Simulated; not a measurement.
**GaC (built on the sites of a database entry of TlC): phonon inputs changed**

Which inputs matter for the phonons of GaC (built on the sites of a database entry of TlC), and which break the run?

Main program and level: unnamed code; DFT PBEsol, scalar-relativistic, plane waves, norm-conserving pseudopotentials.

The structure was built from a prototype and need not be the compound's stable phase.

## Step 1: Starting point

It takes space group Pm-3m (No. 221, cubic). The conventional cell has a = 2.775 Å, b = 2.775 Å, c = 2.775 Å, α = 90.00°, β = 90.00°, γ = 90.00°. Nearest to Ga lie 8 C at 2.40 Å. C has 8 Ga at 2.40 Å nearest. Farther neighbours are not listed.

## Step 2: Modes at Γ

The cell comes from relaxations at this level that are not shown. The zone centre comes first: it holds the modes that light can see, as far as symmetry allows. No field response is asked, since the mesh shows no gap.

input.yaml

```yaml
crystal:
  lattice:
    - [2.7754559291, 0.0, 0.0]
    - [0.0, 2.7754559291, 0.0]
    - [0.0, 0.0, 2.7754559291]
  atoms:
    - { symbol: Ga, position: [0.0, 0.0, 0.0] }
    - { symbol: C, position: [0.5, 0.5, 0.5] }
kpoints:
  mp_grid: { grid: [16, 16, 16] }
hamiltonian:
  xc: pbesol
  pseudopotentials: { kind: nc }
scf:
  occupations: { method: methfessel_paxton, width: 0.15 }
output:
  eigenvalues: true
phonons:
  method: dfpt
```

The run is started by

```console
$ dft run input.yaml --threads 4 --pin off --max-ram 7168MiB --backend cpu --events-out ev --progress --plain --runs-dir out
```

Numbers of over 12 decimals in the logs are rounded to 6 here.

Output:

```text
Engine: dft, aarch64-unknown-linux-gnu
Pseudopotentials: kind: nc
Pseudopotential: Ga, nc, valence charge 13, recommended cutoff 1088.45545 eV (normal), Ga.nc.paw (PseudoDojo's, or run here from an input of PseudoDojo's: the run reads no file of this project's for it)
Pseudopotential: C, nc, valence charge 4, recommended cutoff 1115.666836 eV (normal), C.nc.paw (PseudoDojo's, or run here from an input of PseudoDojo's: the run reads no file of this project's for it)
Functional definition: PBEsol
  exchange = pbesol_x
  correlation = pbesol_c
Crystal: 2 atoms, lattice volume = 21.380 Å³
Basis set: ecut = 1115.666836 eV, 1839 PW (Γ), exchange–correlation on 64×64×64 points (8 copies of the dense FFT grid, shifted against one another)
Bands: 13, of which v1, the nominal top of the filled ones, is band 9 counted from 1 (8 counted from 0)
Symmetry: 48 space group operations
k-points: 405 of 4096 (irreducible under 8 space group operations, time reversal used)
Non-local potential: Ga, projectors of the file, l = 0: 2, l = 1: 2, l = 2: 2
Non-local potential: C, projectors of the file, l = 0: 2, l = 1: 2
Initial density: superposition of atomic densities (chi_scale 0.1, normalization cell, long waves kept (reshape's long-wave potential 0.00 eV rms))
Initial wavefunctions: pseudopotential atomic-orbital guess
Functional: x = pbesol(κ = 0.804, μ = 0.123457), c = pbesol(β = 0.046)
SCF iter   1: F=—  HF=-2237.410071 eV  |F-HF|=—  |Δ(HF+E_count)|=         —  Δρ=3.85e-2  dr2=4.65e-1  ethr=3.10e-3  ⟨swp⟩=5.1  Hψ=28656  notcnv=0
preconditioner: auto → none  [metal: Δε(μ)=0.013 eV  Ē_g=17.278 eV  σ=0.150 eV  W_gap=0.08  n_scr=6 (ndim 8)  ℏωp=33.1 eV  f_vac=0.000  D(μ)=0.81/eV (n_scr^D=6)  sad-step TF]
SCF iter   2: F=—  HF=-2237.305667 eV  |F-HF|=—  |Δ(HF+E_count)|=   1.04e-1  S|Δr|=    0.00e0  Δρ=1.91e-2  dr2=9.50e-2  ethr=2.73e-3  ⟨swp⟩=1.8  Hψ=9508  notcnv=0  defer=2
SCF iter   3: F=—  HF=-2237.281067 eV  |F-HF|=—  |Δ(HF+E_count)|=   2.46e-2  S|Δr|=    0.00e0  Δρ=3.23e-3  dr2=1.28e-3  ethr=5.59e-4  ⟨swp⟩=1.4  Hψ=5680  notcnv=0  defer=38
SCF iter   4: F=—  HF=-2237.280923 eV  |F-HF|=—  |Δ(HF+E_count)|=   1.44e-4  S|Δr|=    0.00e0  Δρ=4.07e-4  dr2=3.89e-5  ethr=7.54e-6  ⟨swp⟩=1.7  Hψ=6382  notcnv=0  defer=65
SCF iter   5: F=—  HF=-2237.280919 eV  |F-HF|=—  |Δ(HF+E_count)|=   4.48e-6  S|Δr|=    0.00e0  Δρ=6.85e-5  dr2=2.78e-7  ethr=2.29e-7  ⟨swp⟩=2.6  Hψ=8787  notcnv=0  defer=65
SCF iter   6: F=—  HF=-2237.280911 eV  |F-HF|=—  |Δ(HF+E_count)|=   8.14e-6  S|Δr|=    0.00e0  Δρ=1.67e-5  dr2=1.87e-8  ethr=1.63e-9  ⟨swp⟩=2.1  Hψ=8009  notcnv=0  defer=65
SCF iter   7: F=—  HF=-2237.280911 eV  |F-HF|=—  |Δ(HF+E_count)|=   8.04e-9  S|Δr|=    0.00e0  Δρ=1.36e-6  dr2=1.06e-10  ethr=1.10e-10  ⟨swp⟩=2.0  Hψ=7209  notcnv=0  defer=65
SCF iter   8: F=-2237.280911 eV  HF=-2237.280911 eV  |F-HF|=1.36e-12  |Δ(HF+E_count)|=  6.41e-11  S|Δr|=    0.00e0  Δρ=1.53e-7  dr2=2.27e-12  ethr=1.00e-12  ⟨swp⟩=7.3  Hψ=25879  notcnv=0
SCF 1 converged in 8 iterations: F = -2237.280911 eV  dr2 = 2.27e-12
DFPT response loops at Γ: preconditioner auto → Kerker (q_TF=auto, 2.626 Å⁻¹) (partly filled bands, converged f_vac=0.000); β = 1.00, the filter's whole step (`scf.mixing.beta` (0.50) is not read by the response loops under this deck's `scf.mixing.preconditioner`; to damp them name `kerker` or `kerker_dos`, under which they read `scf.mixing.beta`, and type it under 1.00, their step now; both keys bind the ground state too); Broyden in place of MSR1
SCF converged after 8 iterations
Stability not checked: this state was not tested for a lower state beside it, because cold or Methfessel-Paxton smearing, or corrected tetrahedra, fill the levels in a way that the test cannot read (fill_not_monotonic; see scf.lower_state_search)
Free energy (F): -2237.280911 eV
Harris-Foulkes:  -2237.280911 eV  (|F-HF|=1.36e-12)
Internal energy: -2237.281359 eV  (E = F + TS)
E sigma→0 (E₀):  -2237.281023 eV
Entropy (-TS):   0.000448 eV (0.224 meV/atom)
Fermi energy:    13.423808 eV
--- Per-component energies (eV) ---
  E_band       = 36.445390
  E_kinetic    = 1810.836599
  E_local      = -1311.574782  (includes V_loc(G=0)·N_el)
  E_nonlocal   = -1041.872786
  E_hartree    = 502.770399
  E_xc         = -619.443449
  E_vxc        = -426.484480  (∫ρ·V_xc dr)
  E_ewald      = -1577.997338
  E_smearing   = 0.000448  (= −TS)
  E_closure    = -0.000000  (closes the sum)
  Σ components = -2237.280911   (vs F -2237.280911, Δ=0.00e0)
--- Band table (eV; the first three rows and the last of 405) ---
  k-point 0: bands = [... 5 lower, -1.4377, 13.0930, 13.0930, 13.0930, 14.7061, 22.2051, 22.2051, 27.3524]
  k-point 1: bands = [... 5 lower, -1.4371, 12.3919, 13.1489, 13.1489, 15.1545, 22.2702, 22.4048, 27.2062]
  k-point 2: bands = [... 5 lower, -1.4356, 11.0912, 13.3124, 13.3124, 15.7844, 22.4659, 22.7746, 26.7793]
  k-point 404: bands = [... 5 lower, 6.2616, 11.0541, 11.0541, 11.0541, 14.2347, 14.2347, 14.2347, 15.6098]
--- Phonons (Γ-DFPT): 2 representative perturbations + reference, on 405 of 4096 k-points (Σ response iterations 6) ---
  k mesh reduced under 8 symmetry operations, with k and −k counted as one. Each operation leaves every solved perturbation unchanged. A smaller set is not used because it would not reduce the number of displacements times k-points to solve
  ASR residual: 1.770e-4 → 0.000e0 eV/Å²; symmetrization residual: 7.655e-6 eV/Å²
  ASR residual per site (eV/Å²): 1.77e-4 8.57e-5
  Γ frequencies (cm⁻¹): -138.70 -138.70 -138.70 0.00 0.00 0.00
  non-analytic LO–TO correction: not included (Born effective charges unavailable; polar crystals: no LO–TO splitting at Γ)
```

It took 24 s on 4 threads of Arm Neoverse V1, shared host; peak memory 1.2 GiB; 94 s of CPU time.

The column dr2 measures how far the density is from self-consistency, as an energy; F and HF (Harris–Foulkes) agree once it is small.

This step gave:

| Item | Value |
| --- | --- |
| volume per atom | 10.69 Å³ |
| gap on the k-mesh | 0 eV |
| sum-rule residual before enforcement | 1.77e-4 eV/Å² |
| point group | m-3m |
| highest optical mode at the zone centre (no LO-TO term) | -138.7 cm⁻¹ |
| lowest optical zone-centre mode | -138.7 cm⁻¹ |

Patterns of degenerate modes are one choice out of their space. Modes at Γ, with each element's share of the kinetic energy (negative means imaginary):

| mode | frequency (cm⁻¹) | symmetry | Ga % | C % |
| --- | --- | --- | --- | --- |
| 1 | -138.7 | T1u | 15 | 85 |
| 2 | -138.7 | T1u | 15 | 85 |
| 3 | -138.7 | T1u | 15 | 85 |
| 4 | 0.0 | acoustic | 85 | 15 |
| 5 | 0.0 | acoustic | 85 | 15 |
| 6 | 0.0 | acoustic | 85 | 15 |

Displacements in mode 3 (-138.7 cm⁻¹), the largest set to 1:
```
Ga1  0.00  0.00 -0.17
C2   0.00  0.00  1.00
```

Before it was imposed, the acoustic sum rule was missed by 1.8e-4 eV/Å². Small misses are needed for a sound result but don't prove that mesh and cutoff are converged. The lowest optical mode is imaginary, 138.7i cm⁻¹, so the energy falls along it.

## Step 3: The dispersion

Stability and thermal properties need the whole zone. Linear response on a 4×4×4 q mesh gives force constants as far as a supercell of that size would.

Changes to input.yaml since step 2:

```diff
@@ -19 +19,8 @@
   method: dfpt
+  qmesh: [4, 4, 4]
+  temperatures: { t_max: 1000, t_step: 50 }
+  qpath:
+    path:
+      - [[0.0, 0.0, 0.0], [0.0, 0.5, 0.0], [0.5, 0.5, 0.0], [0.0, 0.0, 0.0], [0.5, 0.5, 0.5], [0.0, 0.5, 0.0]]
+      - [[0.5, 0.5, 0.5], [0.5, 0.5, 0.0]]
+    npoints: 10
```

Output:

```text
[...]
Crystal: 2 atoms, lattice volume = 21.380 Å³
Basis set: ecut = 1115.666836 eV, 1839 PW (Γ), exchange–correlation on 64×64×64 points (8 copies of the dense FFT grid, shifted against one another)
Bands: 13, of which v1, the nominal top of the filled ones, is band 9 counted from 1 (8 counted from 0)
Symmetry: 48 space group operations
k-points: 165 of 4096
[...]
SCF iter   1: F=—  HF=-2237.410052 eV  |F-HF|=—  |Δ(HF+E_count)|=         —  Δρ=3.85e-2  dr2=4.65e-1  ethr=3.10e-3  ⟨swp⟩=5.1  Hψ=11730  notcnv=0
[...]
SCF iter   8: F=-2237.280911 eV  HF=-2237.280911 eV  |F-HF|=2.73e-12  |Δ(HF+E_count)|=  3.96e-11  S|Δr|=    0.00e0  Δρ=1.55e-7  dr2=2.29e-12  ethr=1.00e-12  ⟨swp⟩=7.2  Hψ=10557  notcnv=0
SCF 1 converged in 8 iterations: F = -2237.280911 eV  dr2 = 2.29e-12
phonons: the bands overlap, so this run is a metal and interpolates without the dipole-dipole term. If the crystal is really an insulator or semiconductor, its LO-TO splitting is missing
NSCF: frozen V_eff on 165 k-points
[...]
DFPT response loops at q = (0, 0, 0) (fractional): preconditioner auto → Kerker (q_TF=auto, 2.626 Å⁻¹) (partly filled bands, converged f_vac=0.000); β = 1.00, the filter's whole step (`scf.mixing.beta` (0.50) is not read by the response loops under this deck's `scf.mixing.preconditioner`; to damp them name `kerker` or `kerker_dos`, under which they read `scf.mixing.beta`, and type it under 1.00, their step now; both keys bind the ground state too); Broyden in place of MSR1
[...]
phonons.qmesh, q = [0.0000, 0.2500, 0.2500]: its response loops start from zero, take more passes and end by a threshold: the memory limit or budget leaves too little room for the subspace of the ground state's own states beside the solves, or none could be made (phonons.method)
[...]
SCF converged after 8 iterations
[...]
Free energy (F): -2237.280911 eV
[...]
Internal energy: -2237.281359 eV  (E = F + TS)
E sigma→0 (E₀):  -2237.281023 eV
Entropy (-TS):   0.000448 eV (0.224 meV/atom)
Fermi energy:    13.423808 eV
[...]
--- Band table (eV; the first three rows and the last of 165) ---
  k-point 0: bands = [... 5 lower, -1.4377, 13.0930, 13.0930, 13.0930, 14.7061, 22.2051, 22.2051, 27.3524]
  k-point 1: bands = [... 5 lower, -1.4371, 12.3919, 13.1489, 13.1489, 15.1545, 22.2702, 22.4048, 27.2062]
  k-point 2: bands = [... 5 lower, -1.4356, 11.0912, 13.3124, 13.3124, 15.7844, 22.4659, 22.7746, 26.7793]
  k-point 164: bands = [... 5 lower, 6.2616, 11.0541, 11.0541, 11.0541, 14.2347, 14.2347, 14.2347, 15.6098]
--- Phonons (Γ-DFPT): 2 representative perturbations + reference (Σ response iterations 6) ---
  ASR residual: 1.645e-4 → 0.000e0 eV/Å²; symmetrization residual: 4.190e-8 eV/Å²
  ASR residual per site (eV/Å²): 1.65e-4 8.12e-5
  Γ frequencies (cm⁻¹): -138.70 -138.70 -138.70 0.00 0.00 0.00
--- Phonons (arbitrary-q DFPT): 10 irreducible q on the 4×4×4 mesh ---
  q = [0.0000, 0.0000, 0.0000] (star 1, of the zone-centre solve; hermiticity 1.16e-7, symmetrization 2.61e-13): -138.70 -138.70 -138.70 -0.00 0.00 0.00
  q = [0.0000, 0.0000, 0.2500] (star 6, 4 solved perturbations in 4032 linear systems a pass and spin channel, the states on 1296 of 4096 k-point pairs; hermiticity 1.75e-8, symmetrization 7.84e-13, the responses' own estimated error 2.5e-5 eV/Å²): -191.83 -191.83 -165.54 -51.90 -51.90 138.25
[...]
q = [0.0000, 0.2500, -0.5000] (star 12, 6 solved perturbations on 1296 of 4096 k-point pairs; hermiticity 4.90e-8, symmetrization 4.36e-9, the responses' own estimated error 2.6e-5 eV/Å²): -424.34 -313.70 -98.63 114.57 191.86 232.39
[...]
sum rule: each row above includes the acoustic sum rule's correction from the zone centre's row sums; it moved no ω² by more than (1.36 cm⁻¹)²
  mesh force constants: q→R imaginary residual 3.39e-19; ASR residual 1.645e-4 → 0.000e0 eV/Å²; symmetrization residual 2.665e-15 eV/Å²
  interpolated dispersion: 62 rows × 6 modes
  density of states and harmonic sums: on the 24×24×24 q-mesh, interpolated from the force constants of a 4×4×4 supercell (no non-analytic term)
  largest difference from the sums on the solved wave vectors: F 2.74e-2 eV, S 3.07e-5 and C_V 1.26e-5 eV/K
  zero-point energy: 0.024361 eV/cell   skipped modes (ω ≤ 0): 1432, of them read as no rigid motion or as one in doubt: 1429 (3.126e0 modes/cell left out, lowest -562.33 cm⁻¹)   left out of the sums: 5.21e-1 of the cell's modes: C_V's classical limit lies that fraction below 3 k_B per atom; for a crystal, a wire or a layer, F and S can be off by more, and a phonons.interpolated_qmesh denser along its periods is the remedy for the sampling
```

Elapsed: 15 min, on 4 threads; peak memory 4.6 GiB.

Numbers from this step:

```
sum-rule residual before enforcement                    : 1.65e-4 eV/Å²
lowest frequency on the path                            : -561.0 cm⁻¹
highest frequency on the path or at a solved wavevector : 238.2 cm⁻¹
lowest mode on the q mesh (acoustic modes at Γ apart)   : -556.6 cm⁻¹
```

Frequencies (cm⁻¹) solved at each irreducible wavevector; negative means imaginary. Frequencies by wavevector, by row:

| q in reciprocal lattice units | star | mode 1 | mode 2 | mode 3 | mode 4 | mode 5 | mode 6 |
| --- | --- | --- | --- | --- | --- | --- | --- |
| 0 0 0 | 1 | -138.7 | -138.7 | -138.7 | 0 | 0 | 0 |
| 0 0 0.25 | 6 | -191.8 | -191.8 | -165.5 | -51.9 | -51.9 | 138.2 |
| 0 0 -0.5 | 3 | -327.6 | -327.6 | -71.8 | -71.8 | 182 | 236.3 |
| 0 0.25 0.25 | 12 | -346.9 | -272.3 | -195.4 | -78.7 | 120.4 | 133.2 |
| 0 0.25 -0.5 | 12 | -424.3 | -313.7 | -98.6 | 114.6 | 191.9 | 232.4 |
| 0 -0.5 -0.5 | 3 | -450.9 | -114.5 | 176.9 | 176.9 | 198.4 | 198.4 |
| 0.25 0.25 0.25 | 8 | -356.1 | -233.2 | -233.2 | 114.7 | 114.7 | 116.3 |
| 0.25 0.25 -0.5 | 12 | -374.1 | -350.6 | 97.4 | 105.4 | 184.4 | 188.5 |
| 0.25 -0.5 -0.5 | 6 | -556.6 | 87.4 | 120 | 120 | 175.4 | 175.4 |
| -0.5 -0.5 -0.5 | 1 | -249.1 | -249.1 | -249.1 | 174.7 | 174.7 | 174.7 |

Symmetry leaves 10 wavevectors to solve. The lowest mode among them, the acoustic zeros apart, lies at q = (0.25, -0.5, -0.5) and is imaginary, 556.6i cm⁻¹, so the energy falls along it. Between them the interpolated path dips to 561i cm⁻¹.

## Step 4: Test: another q mesh

The change under test: another q mesh. The response couples k to k + q. Against the base run the input also has a cap on SCF iterations.

Changes to input.yaml since step 3:

```diff
@@ -15,2 +15,3 @@
   occupations: { method: methfessel_paxton, width: 0.15 }
+  max_iter: 60
 output:
@@ -19,3 +20,3 @@
   method: dfpt
-  qmesh: [4, 4, 4]
+  qmesh: [3, 3, 3]
   temperatures: { t_max: 1000, t_step: 50 }
```

Output:

```text
Warning: the 16x16x16 k mesh does not hold 26 of the 27 requested q, among them q = (0, 0, 0.333333) of phonons.qmesh (the mesh's divisions times q: (0, 0, 5.333333)), which it misses, and the deck smears. If the converged state has partly filled bands (fractional occupations, or a band filled at one k or k + q and empty at another: a metal; a gapped crystal whose smearing reaches a band edge, as Fermi-Dirac does for a gap under about twenty widths; or one whose k mesh leaves the Fermi level beyond a band edge at some k + q) the run will refuse this, after the SCF or at the pair pass of the first q whose k + q partners show such bands. [rest of the remark cut]
Warning: the 16x16x16 k mesh does not hold 26 of the 27 requested q, among them q = (0, 0, 0.333333) of phonons.qmesh (the mesh's divisions times q: (0, 0, 5.333333)), which it misses. Where each spin channel of the converged state fills one whole number of bands, its own, at every k and k + q (a gapped crystal under scf.occupations.method: fixed, without spin polarisation, is such a state), the run solves such a q a [...]
Engine: dft, aarch64-unknown-linux-gnu
Pseudopotentials: kind: nc
Pseudopotential: Ga, nc, valence charge 13, recommended cutoff 1088.45545 eV (normal), Ga.nc.paw (PseudoDojo's, or run here from an input of PseudoDojo's: the run reads no file of this project's for it)
Pseudopotential: C, nc, valence charge 4, recommended cutoff 1115.666836 eV (normal), C.nc.paw (PseudoDojo's, or run here from an input of PseudoDojo's: the run reads no file of this project's for it)
Functional definition: PBEsol
  exchange = pbesol_x
  correlation = pbesol_c
Crystal: 2 atoms, lattice volume = 21.380 Å³
Basis set: ecut = 1115.666836 eV (smoothed over ±3.0 %; plane waves to 1160.7 eV, density to 4643.0 eV), 1935 PW (Γ), exchange–correlation on 64×64×64 points (8 copies of the dense FFT grid, shifted against one another)
Bands: 13, of which v1, the nominal top of the filled ones, is band 9 counted from 1 (8 counted from 0)
Symmetry: 48 space group operations
k-points: 405 of 4096 (irreducible under 8 space group operations, time reversal used)
Non-local potential: Ga, projectors of the file, l = 0: 2, l = 1: 2, l = 2: 2
Non-local potential: C, projectors of the file, l = 0: 2, l = 1: 2
Initial density: superposition of atomic densities (chi_scale 0.1, normalization cell, long waves kept (reshape's long-wave potential 0.00 eV rms))
Initial wavefunctions: pseudopotential atomic-orbital guess
Functional: x = pbesol(κ = 0.804, μ = 0.123457), c = pbesol(β = 0.046)
SCF iter   1: F=—  HF=-2237.410044 eV  |F-HF|=—  |Δ(HF+E_count)|=         —  Δρ=3.85e-2  dr2=4.65e-1  ethr=3.10e-3  ⟨swp⟩=5.1  Hψ=28682  notcnv=0
[...]
SCF iter   5: F=—  HF=-2237.280893 eV  |F-HF|=—  |Δ(HF+E_count)|=   6.11e-6  S|Δr|=    0.00e0  Δρ=6.86e-5  dr2=2.77e-7  ethr=2.30e-7  ⟨swp⟩=2.6  Hψ=8819  notcnv=0  defer=65
SCF iter   6: F=—  HF=-2237.280883 eV  |F-HF|=—  |Δ(HF+E_count)|=   9.20e-6  S|Δr|=    0.00e0  Δρ=1.66e-5  dr2=1.85e-8  ethr=1.63e-9  ⟨swp⟩=2.1  Hψ=7978  notcnv=0  defer=65
SCF iter   7: F=—  HF=-2237.280883 eV  |F-HF|=—  |Δ(HF+E_count)|=   7.96e-9  S|Δr|=    0.00e0  Δρ=1.33e-6  dr2=1.00e-10  ethr=1.09e-10  ⟨swp⟩=2.0  Hψ=7196  notcnv=0  defer=65
SCF iter   8: F=-2237.280883 eV  HF=-2237.280883 eV  |F-HF|=2.27e-12  |Δ(HF+E_count)|=  8.32e-11  S|Δr|=    0.00e0  Δρ=1.55e-7  dr2=2.33e-12  ethr=1.00e-12  ⟨swp⟩=7.3  Hψ=25943  notcnv=0
SCF 1 converged in 8 iterations: F = -2237.280883 eV  dr2 = 2.33e-12
phonons: the bands overlap, so this run is a metal and interpolates without the dipole-dipole term. If the crystal is really an insulator or semiconductor, its LO-TO splitting is missing
DFPT response loops at Γ: preconditioner auto → Kerker (q_TF=auto, 2.626 Å⁻¹) (partly filled bands, converged f_vac=0.000); β = 1.00, the filter's whole step (`scf.mixing.beta` (0.50) is not read by the response loops under this deck's `scf.mixing.preconditioner`; to damp them name `kerker` or `kerker_dos`, under which they read `scf.mixing.beta`, and type it under 1.00, their step now; both keys bind the ground state too); Broyden in place of MSR1
Step failed. What follows is not a result of the run: it is the report of the last solve that finished, which converged after 8 SCF iterations.
Free energy (F): -2237.280883 eV
Harris-Foulkes:  -2237.280883 eV  (|F-HF|=2.27e-12)
Internal energy: -2237.281332 eV  (E = F + TS)
E sigma→0 (E₀):  -2237.280996 eV
Entropy (-TS):   0.000448 eV (0.224 meV/atom)
Fermi energy:    13.423807 eV
--- Per-component energies (eV) ---
  E_band       = 36.445451
  E_kinetic    = 1810.836590
  E_local      = -1311.574754  (includes V_loc(G=0)·N_el)
  E_nonlocal   = -1041.872844
  E_hartree    = 502.770464
  E_xc         = -619.443450
  E_vxc        = -426.484513  (∫ρ·V_xc dr)
  E_ewald      = -1577.997338
  E_smearing   = 0.000448  (= −TS)
  E_closure    = -0.000000  (closes the sum)
  Σ components = -2237.280883   (vs F -2237.280883, Δ=0.00e0)
--- Band table (eV; the first three rows and the last of 405) ---
  k-point 0: bands = [... 5 lower, -1.4377, 13.0930, 13.0930, 13.0930, 14.7061, 22.2051, 22.2051, 27.3525]
  k-point 1: bands = [... 5 lower, -1.4371, 12.3919, 13.1489, 13.1489, 15.1545, 22.2702, 22.4048, 27.2062]
  k-point 2: bands = [... 5 lower, -1.4356, 11.0912, 13.3124, 13.3124, 15.7844, 22.4659, 22.7746, 26.7793]
  k-point 404: bands = [... 5 lower, 6.2616, 11.0542, 11.0542, 11.0542, 14.2347, 14.2347, 14.2347, 15.6098]
End of that report.
Error: the 16x16x16 k mesh cannot serve 26 of the 27 requested q, among them q = (0, 0, 0.333333) of phonons.qmesh (the mesh's divisions times q: (0, 0, 5.333333)), which it misses, and this state has partly filled bands (fractional occupations, or a band filled at one k or k + q and empty at another: a metal; a gapped crystal whose smearing reaches a band edge, as Fermi-Dirac does for a gap under about twenty widths; or one whose k mesh leaves the Fermi level beyond a band edge at some k + q). For such a state the DFPT dynamical matrix is right only where every k + q is again a mesh point; [rest of the remark cut]
```

Elapsed: 14 s, on 4 threads; peak memory 1.9 GiB.

The run ended with an error after its SCF cycle had converged; no result of it is taken.

The fault put into the input: a q mesh that the k mesh doesn't hold.

(Part 1 of 2 ends here.)

[Logs are printed without paths, hosts, clocks, repeated set-up lines and the standing remarks that a program may print on its own settings, such as how far it seeks lower states.]

[Hosts, paths, dates, database ids (printed as entryN), source tags and the programs' standing remarks are cut or masked in the printed files.]
